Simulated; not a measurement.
# Stack of Ga2S2 under alpha-Ga2S3 ferroelectric layer, shifted by a third of the diagonal in a perpendicular field, part 2 of 2

What dipole does a perpendicular field induce in the stack of Ga2S2 under alpha-Ga2S3 ferroelectric layer, shifted by a third of the diagonal, and does the gap follow? A positive field points along +c.

Plane-wave DFT, PBE-D3(BJ), built-in PAW.

So far. Step 2 (Relaxing the slab): The lattice constant a goes from 3.619 to 3.597 Å.

**3. Atoms held, field 0, start network**

A sawtooth potential applies the field, turning back in the middle of the vacuum. With the dipole correction the typed value is the field outside the slab. The induced dipole is small, so the SCF threshold is tight.

The cell differs from the one that the last finished run ended in (c 58.243 → 32.265 Å).

Input file input.yaml:

```yaml
crystal:
  lattice:
    - [3.5965343197, 0.0, 0.0]
    - [-1.7982671599, 3.1146900865, 0.0]
    - [0.0, 0.0, 32.264508168]
  atoms:
    - { symbol: S, position: [0.3333333333, 0.6666666667, 0.27894428] }
    - { symbol: Ga, position: [0.0, 0.0, 0.3127223843] }
    - { symbol: Ga, position: [0.0, 0.0, 0.3886389955] }
    - { symbol: S, position: [0.3333333333, 0.6666666667, 0.4223675825] }
    - { symbol: S, position: [0.3333333333, 0.6666666667, 0.5366395744] }
    - { symbol: Ga, position: [0.6666666667, 0.3333333333, 0.5695876451] }
    - { symbol: S, position: [0.6666666667, 0.3333333333, 0.6378292111] }
    - { symbol: Ga, position: [0.0, 0.0, 0.6854265587] }
    - { symbol: S, position: [0.3333333333, 0.6666666667, 0.72105572] }
kpoints:
  mp_grid: { grid: [18, 18, 1] }
  band_path:
    path: [[0, 0, 0], [0.5, 0, 0], [0.33333333, 0.33333333, 0], [0, 0, 0]]
    npoints: 16
hamiltonian:
  xc: pbe
  dispersion: d3bj
scf:
  occupations: { method: fermi_dirac, width: 0.02585 }
  convergence: { dr2_threshold: 1.0e-10 }
efield:
  axis: 3
  dipole_correction: true
  ramp_position: 0.97
  ramp_width: 0.06
  amplitude: 0
output:
  dos: { projected: true, e_range: [-6, 5] }
  write_potential: true
  write_density: true
  volumetric_format: npy
  elf: true
```

Launch:

```bash
$ dft run input.yaml --threads 4 --pin off --max-ram 6144MiB --backend cpu --events-out ev --progress --plain --runs-dir out
```

Numbers of over 12 decimals in the logs are rounded to 6 here.

The program printed:

```text
[...]
Crystal: 9 atoms, lattice volume = 361.430 Å³
Basis set: ecut = 420 eV, 6947 PW (Γ)
Bands: 50, of which v1, the nominal top of the filled ones, is band 41 counted from 1 (40 counted from 0)
Symmetry: 6 space group operations
[...]
k-points: 37 of 324 (time reversal used)
[...]
SCF iter   1: F=—  HF=-19650.195243 eV  |F-HF|=—  |Δ(HF+E_count)|=         —  Δρ=1.28e-3  dr2=2.13e-2  ethr=1.77e-3  p=-0.054 e·Å  D=-2.70e-2 V/Å  ΔV_dip=0.87 eV  dr2_dipole=1.10e-2  V_vac-E_F(+/−)=5.85/4.98 eV  ⟨swp⟩=9.2  Hψ=8185  notcnv=0  defer=5
efield: sawtooth ramp at fractional position 0.9700 (set: `efield.ramp_position`, or a place that a band, a saddle search or an elastic batch's reference lends), width 0.0600; the density the first Hamiltonian is built on has a dipole p = -0.054 e·Å; the dipole correction subtracts the counter field D = -2.70e-2 V/Å, which shifts the + side's vacuum level by +0.87 eV against the − side's; the planar-averaged density in the ramp window peaks in size at 1.8e-5 e/Å³
[...]
SCF iter   2: F=—  HF=-19650.196630 eV  |F-HF|=—  |Δ(HF+E_count)|=   1.39e-3  Δρ=9.18e-4  dr2=1.39e-2  ethr=2.60e-5  p=-0.099 e·Å  D=-4.97e-2 V/Å  ΔV_dip=1.60 eV  dr2_dipole=5.76e-3  V_vac-E_F(+/−)=6.07/4.46 eV  ⟨swp⟩=3.4  Hψ=4020  notcnv=0  defer=153
[...]
SCF iter  11: F=-19650.195282 eV  HF=-19650.195282 eV  |F-HF|=1.96e-10  |Δ(HF+E_count)|=  4.80e-10  Δρ=1.44e-7  dr2=7.68e-11  ethr=1.00e-12  p=-0.089 e·Å  D=-4.48e-2 V/Å  ΔV_dip=1.44 eV  dr2_dipole=5.72e-12  V_vac-E_F(+/−)=5.99/4.54 eV  ⟨swp⟩=11.4  Hψ=7681  notcnv=0
SCF 1 converged in 11 iterations: F = -19650.195282 eV  dr2 = 7.68e-11
[...]
NSCF: frozen V_eff on 49 k-points
efield: sawtooth ramp at fractional position 0.9700 (kept from the solve that this one continues, or follows in the run), width 0.0600; the density the first Hamiltonian is built on has a dipole p = -0.089 e·Å; the dipole correction subtracts the counter field D = -4.48e-2 V/Å, which shifts the + side's vacuum level by +1.44 eV against the − side's; the planar-averaged density in the ramp window peaks in size at 7.4e-6 e/Å³
[...]
SCF converged after 11 iterations
Free energy (F): -19650.195282 eV
[...]
Internal energy: -19650.195282 eV  (E = F + TS)
E sigma→0 (E₀):  -19650.195282 eV
Fermi energy:    1.201197 eV
Dipole field:    D = -0.044787 V/Å  (p = -0.089457 e·Å, saw-weighted, corrected)
Work function:   Φ+ = 5.9897 eV   Φ− = 4.5447 eV
Levels:          The Fermi level and band energies are counted from a zero that moves with the ramp; work functions are not
[...]
--- Band table (eV; the first three rows and the last of 37) ---
  k-point 0: bands = [... 37 lower, 0.0971, 0.0971, 0.2112, 0.2112, 1.9944, 2.3068, 3.1155, 3.5396, ... 5 higher]
  k-point 1: bands = [... 37 lower, -0.2224, -0.0753, 0.1575, 0.3164, 2.1974, 2.4923, 3.3090, 3.7009, ... 5 higher]
  k-point 2: bands = [... 37 lower, -0.4105, -0.3395, -0.1226, 0.3917, 2.6196, 2.8712, 3.6229, 3.9680, ... 5 higher]
  k-point 36: bands = [... 37 lower, -1.8791, -1.8602, -1.5367, -0.0235, 2.2198, 2.8875, 3.3675, 3.6571, ... 5 higher]
```

It took 36 s on 4 threads of Intel Xeon at 2.70GHz, shared host; peak memory 1.3 GiB.

The column dr2 measures how far the density is from self-consistency, as an energy; F and HF (Harris–Foulkes) agree once it is small.

Numbers from this step:

```yaml
gap_on_the_k_mesh: 1.582 eV
dipole_along_the_normal: -0.08946 e·Å
gap_along_the_path: 1.580 eV
smallest_direct_gap_along_the_path: 1.783 eV
step_between_the_vacuum_levels: 1.445 eV
ionisation_energy_upper_face: 6.786 eV
electron_affinity_upper_face: 5.205 eV
ionisation_energy_lower_face: 5.341 eV
gap_the_smaller_of_path_and_mesh: 1.580 eV
```

Running mean over a fixed 2.5 Å (it still follows the layers) of the planar mean; the ramp of the sawtooth is left out. The electron's electrostatic potential energy less the Fermi level by z:

| z (Å) | electron's electrostatic potential energy less the Fermi level (eV) |
| --- | --- |
| 3.5 | 4.54 |
| 4.0 | 4.54 |
| 4.5 | 4.54 |
| 5.0 | 4.54 |
| 5.5 | 4.54 |
| 6.0 | 4.52 |
| 6.5 | 4.43 |
| 7.0 | 3.99 |
| 7.5 | 2.43 |
| 8.0 | 0.0301 |
| 8.5 | -2.57 |
| 9.0 | -4.67 |
| 9.5 | -6.01 |
| 10.0 | -5.48 |
| 10.5 | -3.94 |
| 11.0 | -2.90 |
| 11.5 | -2.81 |
| 12.0 | -3.59 |
| 12.5 | -5.11 |
| 13.0 | -6.11 |
| 13.5 | -5.16 |
| 14.0 | -3.20 |
| 14.5 | -0.749 |
| 15.0 | 1.59 |
| 15.5 | 2.67 |
| 16.0 | 1.34 |
| 16.5 | -1.12 |
| 17.0 | -3.54 |
| 17.5 | -5.42 |
| 18.0 | -6.04 |
| 18.5 | -4.78 |
| 19.0 | -3.40 |
| 19.5 | -2.68 |
| 20.0 | -2.32 |
| 20.5 | -2.49 |
| 21.0 | -3.69 |
| 21.5 | -4.67 |
| 22.0 | -5.09 |
| 22.5 | -5.07 |
| 23.0 | -4.09 |
| 23.5 | -2.13 |
| 24.0 | 0.191 |
| 24.5 | 2.71 |
| 25.0 | 4.78 |
| 25.5 | 5.73 |
| 26.0 | 5.94 |
| 26.5 | 5.98 |
| 27.0 | 5.99 |
| 27.5 | 5.99 |
| 28.0 | 5.99 |
| 28.5 | 5.99 |

The density of states has structure finer than the step of the table below, so its rows give means over 0.25 eV, whole bins alone (the curve runs from -6 to 2.77 eV). Peaks (eV: height): -5.060: 17.2, -5.010: 15.6, -4.900: 11.2, -3.820: 10.7, -3.570: 14.7, -3.110: 9.64, -1.700: 19.5.

Table of density of states by energy, zero at the Fermi level of the run, which the smearing sets inside the gap; means over each step:

| energy (eV) | density of states (states/eV a cell) |
| --- | --- |
| -5.75 | 1.30 |
| -5.50 | 1.78 |
| -5.25 | 3.06 |
| -5.00 | 9.79 |
| -4.75 | 4.91 |
| -4.50 | 5.83 |
| -4.25 | 6.15 |
| -4.00 | 6.59 |
| -3.75 | 7.92 |
| -3.50 | 7.04 |
| -3.25 | 6.16 |
| -3.00 | 6.63 |
| -2.75 | 6.27 |
| -2.50 | 3.94 |
| -2.25 | 3.24 |
| -2.00 | 3.53 |
| -1.75 | 7.00 |
| -1.50 | 2.11 |
| -1.25 | 5.14 |
| -1.00 | 3.02 |
| -0.75 | 0.453 |
| -0.50 | 0 |
| -0.25 | 0 |
| 0.00 | 0 |
| 0.25 | 0 |
| 0.50 | 0 |
| 0.75 | 0.315 |
| 1.00 | 1.84 |
| 1.25 | 4.28 |
| 1.50 | 4.29 |
| 1.75 | 6.39 |
| 2.00 | 7.05 |
| 2.25 | 3.40 |
| 2.50 | 3.26 |

Projected DOS per atom over height of the atomic layer and energy from the Fermi level. Layers: S Ga Ga S S Ga S Ga S from below.

Ten even steps from '_' (0.00 states/eV) to '@' (2.27 states/eV), each cell a mean:
```
________..--..::..
..::::..::--......
::----::::==..--::
::----::....__..__
..::::..__________
__________________
__________________
__________________
__________________
____________**__==
____________**__%%
::____::..__==__@@
..____....__--__==
--....--::__--..--
==....==**__==..--
**....**++..::..::
%%....%%**........
==....++++..--..::
::....::++::::....
++----++==::++::::
..____....________
__________________
```
Columns: height of the atomic layer (Å) from 9 to 23.3 (not evenly spaced); rows upwards: energy from the Fermi level (eV) from -5.96 to 2.77.

Electronic bands along the path, in eV, zero at the Fermi level of the run, which the smearing sets inside the gap:

```csv
point,band 38,band 39,band 40,band 41,band 42,band 43,band 44,band 45
Γ,-1.10,-1.10,-0.99,-0.99,0.79,1.11,1.91,2.34
halfway,-2.25,-1.80,-1.67,-0.86,1.48,1.73,1.83,2.39
M,-2.89,-2.88,-1.66,-1.08,0.78,1.02,1.07,1.42
halfway,-3.14,-2.89,-2.14,-1.28,1.26,1.65,1.76,2.15
K,-3.08,-3.06,-2.74,-1.22,1.02,1.69,2.17,2.46
halfway,-2.00,-1.86,-1.66,-1.38,2.02,2.17,2.27,2.78
Γ,-1.10,-1.10,-0.99,-0.99,0.79,1.11,1.91,2.34
```

ELF in the ca plane at fractional y = 0.333, with atoms of Ga and S within 0.2 Å of it. It is the smooth field of the valence electrons, not physical close to the nuclei.

Ten even steps from '0' (0.00) to '9' (0.82), each cell a mean:
```
00000000000000000123444322222223444320001345
00000000000000000000111100000001110000000012
00000000000000000000000000000000000000000012
00000000000000000000000000000000000000000012
00000000000000000011222211111112222100000123
00000000000000001246676422333234676531002567
00000000000000012578997433454335899862015788
00000000000000013689998433454335999862015898
00000000000000002467887433443335788751004678
```
Columns run along c (16.0 Å, from fractional 0.05 to 0.54 of the cell), rows up along a (3.6 Å).

Electrostatic potential energy in the ca plane at fractional y = 0.333, with atoms of Ga and S within 0.2 Å of it. With pseudopotentials it is smooth inside the atoms' cores, unlike the true potential.

Ten even steps from '0' (-3.3 eV) to '9' (6.4 eV), each cell a mean:
```
99999999999999999987654445665444456788888764
99999999999999999988776666666666677888888762
99999999999999999988877666776666777888888751
99999999999999999988777666776666777888888751
99999999999999999987765556666555567788888763
99999999999999999986543234565322345788888753
99999999999999999875200002554100002578988631
99999999999999999874100002454100002578988630
99999999999999999975321113564211124688988642
```
Columns run along c (16.0 Å, from fractional 0.05 to 0.54 of the cell; values clipped at the 3rd and 97th percentile), rows up along a (3.6 Å).

Valence density in the ca plane at fractional y = 0.333, with atoms of Ga and S within 0.2 Å of it. It is the smooth field of the valence electrons, not physical close to the nuclei.

Values in e/Å³, 5 rows by 16 columns, each cell a mean:
```
0.00 0.00 0.00 0.00 0.00 0.00 0.03 0.10 0.11 0.06 0.06 0.12 0.09 0.02 0.02 0.13
0.00 0.00 0.00 0.00 0.00 0.00 0.01 0.03 0.04 0.03 0.03 0.04 0.03 0.01 0.01 0.10
0.00 0.00 0.00 0.00 0.00 0.00 0.02 0.10 0.10 0.05 0.06 0.11 0.09 0.02 0.02 0.13
0.00 0.00 0.00 0.00 0.00 0.00 0.07 0.35 0.34 0.14 0.15 0.37 0.31 0.05 0.04 0.25
0.00 0.00 0.00 0.00 0.00 0.00 0.07 0.36 0.35 0.14 0.16 0.38 0.33 0.05 0.04 0.25
```
Columns run along c (16.0 Å, from fractional 0.05 to 0.54 of the cell), rows up along a (3.6 Å).

The gap is 1.58 eV, with the valence edge 6.79 eV and the conduction edge 5.21 eV under the upper vacuum level.

**4. Atoms held, field 0.1 V/Å**

input.yaml, as its differences from that of step 3:

```diff
@@ -29,7 +29,6 @@
   dipole_correction: true
-  ramp_position: 0.97
-  ramp_width: 0.06
-  amplitude: 0
+  ramp_position: 0.9613
+  ramp_width: 0.0775
+  amplitude: 0.1
 output:
-  dos: { projected: true, e_range: [-6, 5] }
   write_potential: true
@@ -37,2 +36 @@
   volumetric_format: npy
-  elf: true
```

The program printed:

```text
[...]
Crystal: 9 atoms, lattice volume = 361.430 Å³
Basis set: ecut = 420 eV, 6947 PW (Γ)
Bands: 50, of which v1, the nominal top of the filled ones, is band 41 counted from 1 (40 counted from 0)
Symmetry: 6 space group operations
[...]
k-points: 37 of 324 (time reversal used)
[...]
k-point 0: bands = [... 37 lower, 0.2034, 0.2034, 0.3226, 0.3226, 1.9194, 2.3498, 3.0088, 3.6485, ... 5 higher]
  k-point 1: bands = [... 37 lower, -0.1109, 0.0332, 0.2653, 0.4255, 2.1211, 2.5366, 3.2022, 3.8091, ... 5 higher]
  k-point 2: bands = [... 37 lower, -0.4187, -0.2304, -0.0144, 0.5001, 2.5413, 2.9184, 3.5158, 4.0738, ... 5 higher]
  k-point 36: bands = [... 37 lower, -1.9863, -1.8502, -1.4289, 0.0912, 2.1133, 2.9718, 3.2723, 3.7345, ... 5 higher]
[key lines of the parts left out:]
SCF converged after 16 iterations
Free energy (F): -19650.190631 eV
Fermi energy:    1.207737 eV
Dipole field:    D = -0.001778 V/Å  (p = -0.003551 e·Å, saw-weighted, corrected)
```

Wall time 42 s (4 threads); peak memory 1.1 GiB; 2.7 min of CPU time.

The dipole is -0.00355 e·Å, 0.0859 e·Å from its value without field, and the gap 1.376 eV.

**5. Atoms held, field -0.1 V/Å**

input.yaml, as its differences from that of step 4:

```diff
@@ -31,3 +31,3 @@
   ramp_width: 0.0775
-  amplitude: 0.1
+  amplitude: -0.1
 output:
```

The program printed:

```text
[...]
Crystal: 9 atoms, lattice volume = 361.430 Å³
Basis set: ecut = 420 eV, 6947 PW (Γ)
Bands: 50, of which v1, the nominal top of the filled ones, is band 41 counted from 1 (40 counted from 0)
Symmetry: 6 space group operations
[...]
k-points: 37 of 324 (time reversal used)
[...]
k-point 0: bands = [... 37 lower, -0.0119, -0.0119, 0.1005, 0.1005, 2.0258, 2.3052, 3.2218, 3.4302, ... 5 higher]
  k-point 1: bands = [... 37 lower, -0.3341, -0.1852, 0.0493, 0.2067, 2.2274, 2.4918, 3.4152, 3.5923, ... 5 higher]
  k-point 2: bands = [... 37 lower, -0.4499, -0.3445, -0.2304, 0.2826, 2.6434, 2.8757, 3.7293, 3.8616, ... 5 higher]
  k-point 36: bands = [... 37 lower, -1.8331, -1.7724, -1.6453, -0.1389, 2.3253, 2.7956, 3.4681, 3.5786, ... 5 higher]
[key lines of the parts left out:]
SCF converged after 16 iterations
Free energy (F): -19650.208520 eV
Fermi energy:    1.175709 eV
Dipole field:    D = -0.087766 V/Å  (p = -0.175303 e·Å, saw-weighted, corrected)
```

The job ended after 39 s (4 threads; peak memory 1.1 GiB).

The dipole is -0.175 e·Å, -0.0858 e·Å from its value without field, and the gap 1.729 eV.

**6. Response, atoms held**

This step: plane-wave DFT, PBE-D3(BJ), built-in PAW; response to a field along the normal, atoms held.

The dipoles give the slope, and the difference of two potentials shows where the field is screened.

This step gave:

| Property | Result |
| --- | --- |
| equivalent conductor thickness p/(ε₀AE) | 13.87 Å |
| distance between the outer atoms | 14.26 Å |

The dipole of the cell by applied field:

```
applied field (V/Å)  dipole of the cell (e·Å)
            -0.1000                    -0.175
             0.0000                   -0.0895
             0.1000                  -0.00355
```

Local field over the applied field, running mean. From the potentials at -0.1 and 0.1 V/Å; running mean over 2.8 Å. The local field over applied field by z:

z (Å), local field over applied field and a bar:
```
        5      0.996 ##############################
        6      0.966 #############################
        7      0.808 ########################
        8      0.497 ##############
        9      0.207 ####
       10      0.092 #
       11      0.109 #
       12      0.093 #
       13      0.107 #
       14      0.276 #######
       15      0.493 ##############
       16      0.488 #############
       17      0.269 ######
       18      0.129 ##
       19      0.106 #
       20      0.087 #
       21      0.070 
       22      0.071 
       23      0.166 ###
       24      0.417 ###########
       25      0.739 ######################
       26      0.947 ############################
       27      0.994 ##############################
       28      0.999 ##############################
```

Electrons, planar mean, per unit field. Induced electron density against z:

```
z (Å)  induced electron density (e/Å³ per V/Å)
  4.5                                   4.1e-6
  5.0                                   1.3e-5
  5.5                                   4.1e-5
  6.0                                   1.3e-4
  6.5                                   3.6e-4
  7.0                                   9.6e-4
  7.5                                  0.00223
  8.0                                  0.00356
  8.5                                  0.00235
  9.0                                   9.3e-4
  9.5                                   1.7e-4
 10.0                                 -0.00116
 10.5                                  -1.5e-4
 11.0                                   7.5e-4
 11.5                                  -4.7e-4
 12.0                                  -3.4e-4
 12.5                                  0.00129
 13.0                                   1.4e-4
 13.5                                  -7.4e-4
 14.0                                 -0.00173
 14.5                                 -0.00344
 15.0                                 -0.00206
 15.5                                   1.3e-4
 16.0                                  0.00231
 16.5                                  0.00331
 17.0                                  0.00143
 17.5                                   7.6e-4
 18.0                                  -5.2e-4
 18.5                                 -0.00162
 19.0                                   4.5e-4
 19.5                                  0.00107
 20.0                                   2.1e-4
 20.5                                   9.5e-4
 21.0                                 -0.00111
 21.5                                 -0.00117
 22.0                                   9.8e-4
 22.5                                   7.9e-4
 23.0                                  -8.6e-4
 23.5                                 -0.00123
 24.0                                 -0.00334
 24.5                                 -0.00308
 25.0                                 -0.00152
 25.5                                  -5.9e-4
 26.0                                  -2.0e-4
 26.5                                  -6.5e-5
 27.0                                  -1.9e-5
 27.5                                  -5.4e-6
 28.0                                  -1.5e-6
```

The smaller of the gaps on the path and on the k-mesh, counted as 0 under 0.03 eV. The gap by applied field:

| applied field (V/Å) | gap (eV) |
| --- | --- |
| -0.1000 | 1.73 |
| 0.0000 | 1.58 |
| 0.1000 | 1.38 |

By hand: between -0.1 and 0.1 V/Å the dipole changes by 0.1718 e·Å, a slope of 0.8588 e·Å²/V. A perfect conductor of thickness t has p = ε₀AEt, so t = 180.95 × 0.8588 / 11.202 = 13.87 Å (e/ε₀ = 180.95 V·Å, A in Å²).

The induced dipole is that of a conductor 13.87 Å thick.

**7. What came out**

| Item | Value |
| --- | --- |
| gap without field | 1.58 eV |
| ionisation energy, upper face | 6.79 eV |
| electron affinity, upper face | 5.21 eV |
| step between the vacuum levels | 1.45 eV |
| equivalent conductor thickness, atoms held | 13.9 Å |

The induced dipole equals that of a perfect conductor 13.87 Å thick, while the outer atoms lie 14.26 Å apart; an out-of-plane ε follows only once a thickness t is chosen, by 1 − 1/ε = 13.87 Å / t. The two faces differ: the vacuum level above lies 1.45 eV higher than the one below. The gap goes from 1.58 eV to 1.73 eV at -0.1 V/Å. With the field reversed the gap is 1.38 eV at 0.1 V/Å. Semilocal functionals give gaps that are too small, and excitons are not included. Spin-orbit coupling is left out.

[Logs are printed without paths, hosts, clocks, repeated set-up lines and the standing remarks that a program may print on its own settings, such as how far it seeks lower states.]

[Hosts, paths, dates, database ids (printed as entryN), source tags and the programs' standing remarks are cut or masked in the printed files.]

[Maps of the electrostatic potential energy from the program leave out the sawtooth potential of an applied field or a dipole correction, so their vacuum need not be flat; planar profiles and work functions include it.]
